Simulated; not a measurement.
**1T-HgBrI monolayer in a perpendicular field**

Wanted: the out-of-plane response of the 1T-HgBrI monolayer. A positive field points along +c.

Main program and level: unnamed code; plane-wave DFT, PBE-D3(BJ), built-in PAW.

Most raw output is cut from this account.

### 1. The structure

The cell holds 3 atoms: 1 I, 1 Hg and 1 Br. Cell: a = 3.576 Å, b = 3.576 Å, c = 37.047 Å, α = 90.0°, β = 90.0°, γ = 120.0°. Vacuum lies along c.

### 2. Relaxation

The starting cell is a guess, so the in-plane lattice and the atoms are relaxed first, with the slab cut off from its images along the normal.

Input file input.yaml:

```yaml
crystal:
  lattice:
    - [3.575914, 0.0, 0.0]
    - [-1.787957, 3.0968323657, 0.0]
    - [0.0, 0.0, 37.0467907673]
  atoms:
    - { symbol: I, position: [0.6666666667, 0.3333333333, 0.4588791538] }
    - { symbol: Hg, position: [0.0, 0.0, 0.5043243863] }
    - { symbol: Br, position: [0.3333333333, 0.6666666667, 0.5411208462] }
  periodic: [true, true, false]
kpoints:
  mp_grid: { grid: [12, 12, 1] }
hamiltonian:
  xc: pbe
  dispersion: d3bj
scf:
  occupations: { method: fermi_dirac, width: 0.05 }
  convergence: { dr2_threshold: 1.0e-09 }
relax:
  f_tol: 0.004
  max_steps: 90
  cell: {}
output:
  write_potential: true
  write_density: true
  volumetric_format: npy
```

Run with:

```console
> dft run input.yaml --threads 2 --pin off --max-ram 3072MiB --backend cpu --events-out ev --progress --plain --runs-dir out
```

Run time: 57 s. Hardware: 2 threads of AMD EPYC 9R45, shared host; peak memory 0.89 GiB.

The steps of the relaxation:

```tsv
step	energy less that of the first step (eV)	largest force component (eV/Å)	volume (Å³)
1	0.0000	5.2418	410.26
2	-1.6613	2.4441	421.47
3	-2.4994	0.9130	462.96
4	-2.8100	0.2831	506.33
5	-2.8774	0.0623	539.52
6	-2.8784	0.0314	543.83
7	-2.8784	0.0148	543.69
8	-2.8785	0.0120	543.39
9	-2.8785	0.0003	543.59
10*	-2.9078	0.0008	543.59
11	-2.9155	0.0077	555.42
12	-2.9166	0.0007	562.22
13*	-2.9170	0.0007	562.22
```

Relaxation steps marked * repeat the geometry before them on a plane-wave basis chosen anew for their cell, so energy and pressure can jump there. Relaxation step 8 was tried and not accepted.

The run keeps the 6 symmetry operations that it works with, so distortions that break them were not tested.

```tsv
cell as run	before	after	change
a (Å)	3.576	4.186	+17.1 %
b (Å)	3.576	4.186	+17.1 %
```

The atoms that moved most (Å, along periodic axes as changes of fractional coordinates times the final cell, across vacuum about the mean position):

```tsv
atom	dx	dy	dz	length
Br3	0.000	0.000	0.170	0.170
I1	0.000	0.000	-0.138	0.138
Hg2	0.000	0.000	-0.032	0.032
```

The relaxed structure:

```xyz
3
Lattice="4.1861 0.0000 0.0000 -2.0931 3.6253 0.0000 0.0000 0.0000 37.0468" Properties=species:S:1:pos:R:3
I     2.0931    1.2084   16.8624
Hg    0.0000    0.0000   18.6515
Br    0.0000    2.4169   20.2166
```

The lattice constant a goes from 3.576 to 4.186 Å.

### 3. Atoms held, field 0

A sawtooth potential applies the field, turning back in the middle of the vacuum. With the dipole correction the typed value is the field outside the slab. The induced dipole is small, so the SCF threshold is tight.

The cell differs from the one that the last finished run ended in (c 37.047 → 21.354 Å).

Input file input.yaml:

```yaml
crystal:
  lattice:
    - [4.1861099415, 0.0, 0.0]
    - [-2.0930549707, 3.6252775524, 0.0]
    - [0.0, 0.0, 21.3542108117]
  atoms:
    - { symbol: I, position: [0.6666666667, 0.3333333333, 0.4214625434] }
    - { symbol: Hg, position: [0.0, 0.0, 0.5052456005] }
    - { symbol: Br, position: [0.3333333333, 0.6666666667, 0.5785374566] }
kpoints:
  mp_grid: { grid: [18, 18, 1] }
  band_path:
    path: [[0, 0, 0], [0.5, 0, 0], [0.33333333, 0.33333333, 0], [0, 0, 0]]
    npoints: 16
hamiltonian:
  xc: pbe
  dispersion: d3bj
scf:
  occupations: { method: fermi_dirac, width: 0.02585 }
  convergence: { dr2_threshold: 1.0e-10 }
efield:
  axis: 3
  dipole_correction: true
  ramp_position: 0.97
  ramp_width: 0.06
  amplitude: 0
output:
  dos: { projected: true, e_range: [-6, 5] }
  write_potential: true
  write_density: true
  volumetric_format: npy
  elf: true
```

Run time: 9.6 s. Hardware: 2 threads; peak memory 0.76 GiB; 19 s of CPU time.

Numbers from this step:

* gap on the k-mesh: 1.574 eV
* dipole along the normal: -0.03964 e·Å
* gap along the path: 1.574 eV
* smallest direct gap along the path: 1.693 eV
* step between the vacuum levels: 0.4726 eV
* ionisation energy, upper face: 6.497 eV
* electron affinity, upper face: 4.923 eV
* ionisation energy, lower face: 6.025 eV
* gap, the smaller of path and mesh: 1.574 eV

Running mean over a fixed 2.5 Å (it still follows the layers) of the planar mean; the ramp of the sawtooth is left out. The electron's electrostatic potential energy less the Fermi level by z:

```tsv
z (Å)	electron's electrostatic potential energy less the Fermi level (eV)
2.97	5.23
3.41	5.23
3.86	5.23
4.15	5.23
4.60	5.23
5.04	5.23
5.49	5.23
5.93	5.20
6.23	5.15
6.67	4.93
7.12	4.20
7.56	3.09
8.01	1.99
8.45	0.751
8.75	-0.0392
9.19	-1.40
9.64	-2.64
10.08	-3.38
10.53	-3.69
10.83	-4.02
11.27	-4.80
11.72	-4.70
12.16	-3.15
12.60	-1.35
12.90	-0.368
13.35	1.34
13.79	3.47
14.24	5.04
14.68	5.54
15.13	5.67
15.42	5.69
15.87	5.70
16.31	5.71
16.76	5.71
17.20	5.71
17.50	5.71
17.94	5.71
18.39	5.71
```

The density of states has structure finer than the step of the table below, so its rows give means over 0.2 eV, whole bins alone (the curve runs from -6 to 2.77 eV). Peaks (eV: height): -5.06: 13.8, -2.69: 8.14, -2.00: 6.27, -1.70: 9.07, -1.59: 9.73, -1.34: 13.8, 1.28: 9.59.

Density of states against energy, zero at the Fermi level of the run, which the smearing sets inside the gap; means over each step:

```tsv
energy (eV)	density of states (states/eV a cell)
-5.4	0
-5.2	1.89
-5.0	5.79
-4.8	2.24
-4.6	0.362
-4.4	0
-4.2	0
-4.0	0
-3.8	1.40
-3.6	1.88
-3.4	2.27
-3.2	1.70
-3.0	2.68
-2.8	3.99
-2.6	5.94
-2.4	3.39
-2.2	2.92
-2.0	3.46
-1.8	0.983
-1.6	6.25
-1.4	6.14
-1.2	4.02
-1.0	2.40
-0.8	0.737
-0.6	0
-0.4	0
-0.2	0
0.0	0
0.2	0
0.4	0
0.6	0
0.8	0.630
1.0	1.89
1.2	4.16
1.4	3.50
1.6	0
```

Projected DOS per atom over height of the atomic layer and energy from the Fermi level. Layers: I Hg Br from below.

Ten even steps from '_' (0.00 states/eV) to '@' (3.37 states/eV), each cell a mean:
```
______
______
______
::==..
..::..
______
______
______
______
++__..
@@..++
--__--
--__++
++__%%
--__==
::__::
..__..
______
______
::**--
______
______
```
Columns: height of the atomic layer (Å) from 9 to 12.4 (not evenly spaced); rows upwards: energy from the Fermi level (eV) from -5.96 to 2.77.

The electronic bands at the labelled points (eV, zero at the Fermi level of the run, which the smearing sets inside the gap):

```tsv
point	band 19	band 20	band 21	band 22	band 23	band 24	band 25	band 26
Γ	-1.85	-1.85	-0.79	-0.79	0.90	3.74	4.88	5.34
halfway	-2.25	-2.20	-1.67	-1.00	1.37	4.30	5.36	5.82
M	-2.68	-2.60	-1.38	-1.11	0.78	4.29	5.75	6.22
halfway	-2.95	-2.71	-1.53	-1.36	1.11	4.94	5.72	6.17
K	-3.21	-3.10	-1.70	-1.40	1.29	5.16	5.69	6.76
halfway	-2.75	-2.13	-1.57	-1.29	1.44	4.84	5.17	5.96
Γ	-1.85	-1.85	-0.79	-0.79	0.90	3.74	4.88	5.34
```

ELF in the ca plane at fractional y = 0.000, with atoms of Hg within 0.2 Å of it. It is the smooth field of the valence electrons, not physical close to the nuclei.

Ten even steps from '0' (0.00) to '9' (0.75), each cell a mean:
```
00000000000000012367875310000000000000000000
00000000000001112246654211000000000000000000
00000000000135554223432233321000000000000000
00000000002468987522212577653100000000000000
00000000013689999741014899874200000000000000
00000000013689999841015899974200000000000000
00000000012579998631113688863100000000000000
00000000001356776322222355531000000000000000
00000000000012332235543211110000000000000000
00000000000000012356765210000000000000000000
00000000000000002467975310000000000000000000
```
Columns run along c (16.0 Å, from fractional 0.17 to 0.92 of the cell), rows up along a (4.2 Å). Atoms in or near the plane, at fractional coordinates: Hg at (0.51, 0.00).

Electrostatic potential energy in the ca plane at fractional y = 0.000, with atoms of Hg within 0.2 Å of it. With pseudopotentials it is smooth inside the atoms' cores, unlike the true potential.

Values in eV, 6 rows by 16 columns, each cell a mean:
```
  4   4   4   4   4   3   3   1 -24 -29  -2   3   4   4   4   4
  4   4   4   4   4   3   2   0  -5  -7   1   3   4   4   4   4
  4   4   4   4   4   3   0  -3   1   1   0   2   4   4   4   4
  4   4   4   4   4   3   1  -2   1   1   0   2   4   4   4   4
  4   4   4   4   4   3   2   1 -10 -14   1   3   4   4   4   4
  4   4   4   4   4   3   3   0 -27 -31  -3   3   4   4   4   4
```
Columns run along c (16.0 Å, from fractional 0.09 to 0.84 of the cell; values clipped at the 3rd and 97th percentile), rows up along a (4.2 Å). Atoms in or near the plane, at fractional coordinates: Hg at (0.51, 0.00).

Valence density in the ca plane at fractional y = 0.000, with atoms of Hg within 0.2 Å of it. It is the smooth field of the valence electrons, not physical close to the nuclei.

Ten steps, logarithmic in the rise over the least value, from '0' (0 e/Å³) to '9' (14 e/Å³), each cell a mean:
```
00000000000000000000014799842000000000000000
00000000000000000000113577531000000000000000
00000000000000000001111233211100000000000000
00000000000000000011211111111110000000000000
00000000000000000112221100112211000000000000
00000000000000000122221100112211000000000000
00000000000000000112221111111111000000000000
00000000000000000011111222211110000000000000
00000000000000000000112455421000000000000000
00000000000000000000013688741000000000000000
00000000000000000000014899852000000000000000
```
Columns run along c (16.0 Å, from fractional 0.09 to 0.84 of the cell), rows up along a (4.2 Å). Atoms in or near the plane, at fractional coordinates: Hg at (0.51, 0.00).

The gap is 1.57 eV, with the valence edge 6.50 eV and the conduction edge 4.92 eV under the upper vacuum level. Spin-orbit coupling, left out in this run, matters for the bands of elements this heavy.

### 4. Atoms held, field 0.1 V/Å

Changes to input.yaml since step 3:

```diff
@@ -25,5 +25,4 @@
   ramp_width: 0.06
-  amplitude: 0
+  amplitude: 0.1
 output:
-  dos: { projected: true, e_range: [-6, 5] }
   write_potential: true
@@ -31,2 +30 @@
   volumetric_format: npy
-  elf: true
```

Wall time 9.8 s (2 threads); peak memory 0.77 GiB; 19 s of CPU time.

The dipole is 0.00405 e·Å, 0.0437 e·Å from its value without field, and the gap 1.584 eV.

### 5. Single point, field -0.1 V/Å

Changes to input.yaml since step 4:

```diff
@@ -25,3 +25,3 @@
   ramp_width: 0.06
-  amplitude: 0.1
+  amplitude: -0.1
 output:
```

Run time: 9.2 s. Hardware: 2 threads; peak memory 0.77 GiB.

The dipole is -0.0833 e·Å, -0.0437 e·Å from its value without field, and the gap 1.563 eV.

### 6. Response, atoms held

This step: plane-wave DFT, PBE-D3(BJ), built-in PAW; response to a field along the normal, atoms held.

The dipoles give the slope, and the difference of two potentials shows where the field is screened.

Numbers from this step:

```yaml
equivalent_conductor_thickness_p_eps_0ae: 5.208 Å
distance_between_the_outer_atoms: 3.354 Å
```

Dipole of the cell against applied field:

```tsv
applied field (V/Å)	dipole of the cell (e·Å)
-0.1000	-0.0833
0.0000	-0.0396
0.1000	0.00405
```

Local field over the applied field, running mean. From the potentials at -0.1 and 0.1 V/Å; running mean over 2.5 Å. Local field over applied field against z:

z (Å), local field over applied field and a bar:
```
      4.5      0.998 ##############################
      5.0      0.995 ##############################
      5.5      0.985 ##############################
      6.0      0.958 #############################
      6.5      0.895 ###########################
      7.0      0.775 #######################
      7.5      0.614 #################
      8.0      0.438 ###########
      8.5      0.273 ######
      9.0      0.150 ##
      9.5      0.096 
     10.0      0.088 
     10.5      0.093 
     11.0      0.104 #
     11.5      0.126 #
     12.0      0.171 ###
     12.5      0.269 ######
     13.0      0.418 ###########
     13.5      0.588 ################
     14.0      0.748 ######################
     14.5      0.877 ##########################
     15.0      0.951 ############################
     15.5      0.983 #############################
     16.0      0.995 ##############################
     16.5      0.998 ##############################
     17.0      1.000 ##############################
```

Electrons, planar mean, per unit field. The induced electron density by z:

```tsv
z (Å)	induced electron density (e/Å³ per V/Å)
4.00	1.8e-6
4.30	3.8e-6
4.75	1.1e-5
5.04	2.3e-5
5.49	6.4e-5
5.78	1.2e-4
6.23	3.2e-4
6.52	5.7e-4
6.82	9.9e-4
7.27	0.00206
7.56	0.00295
8.01	0.00334
8.30	0.00221
8.75	0.00129
9.05	6.3e-4
9.34	8.2e-5
9.79	-3.9e-4
10.08	-7.6e-4
10.53	-6.3e-4
10.83	6.5e-5
11.27	6.2e-4
11.57	4.2e-4
12.01	-5.8e-4
12.31	-0.00101
12.60	-0.00143
13.05	-0.00292
13.35	-0.00336
13.79	-0.00227
14.09	-0.00141
14.53	-6.0e-4
14.83	-3.2e-4
15.13	-1.7e-4
15.57	-6.0e-5
15.87	-2.9e-5
16.31	-9.8e-6
16.61	-4.6e-6
17.05	-1.5e-6
17.35	-6.7e-7
```

The smaller of the gaps on the path and on the k-mesh, counted as 0 under 0.03 eV. Gap against applied field:

```tsv
applied field (V/Å)	gap (eV)
-0.1000	1.56
0.0000	1.57
0.1000	1.58
```

By hand: between -0.1 and 0.1 V/Å the dipole changes by 0.08735 e·Å, a slope of 0.4367 e·Å²/V. A perfect conductor of thickness t has p = ε₀AEt, so t = 180.95 × 0.4367 / 15.176 = 5.21 Å (e/ε₀ = 180.95 V·Å, A in Å²).

The induced dipole is that of a conductor 5.21 Å thick.

### 7. Summary of results

* gap without field: 1.57 eV
* ionisation energy, upper face: 6.50 eV
* electron affinity, upper face: 4.92 eV
* step between the vacuum levels: 0.473 eV
* equivalent conductor thickness, atoms held: 5.21 Å

What this shows: The induced dipole equals that of a perfect conductor 5.21 Å thick, while the outer atoms lie 3.35 Å apart; an out-of-plane ε follows only once a thickness t is chosen, by 1 − 1/ε = 5.21 Å / t. The two faces differ: the vacuum level above lies 0.47 eV higher than the one below. The gap goes from 1.57 eV to 1.56 eV at -0.1 V/Å. Semilocal functionals give gaps that are too small, and excitons are not included. Spin-orbit coupling is left out, which matters for the bands of elements this heavy.

[Logs are printed without paths, hosts, clocks, repeated set-up lines and the standing remarks that a program may print on its own settings, such as how far it seeks lower states.]

[Hosts, paths, dates, database ids (printed as entryN), source tags and the programs' standing remarks are cut or masked in the printed files.]

[Maps of the electrostatic potential energy from the program leave out the sawtooth potential of an applied field or a dipole correction, so their vacuum need not be flat; planar profiles and work functions include it.]
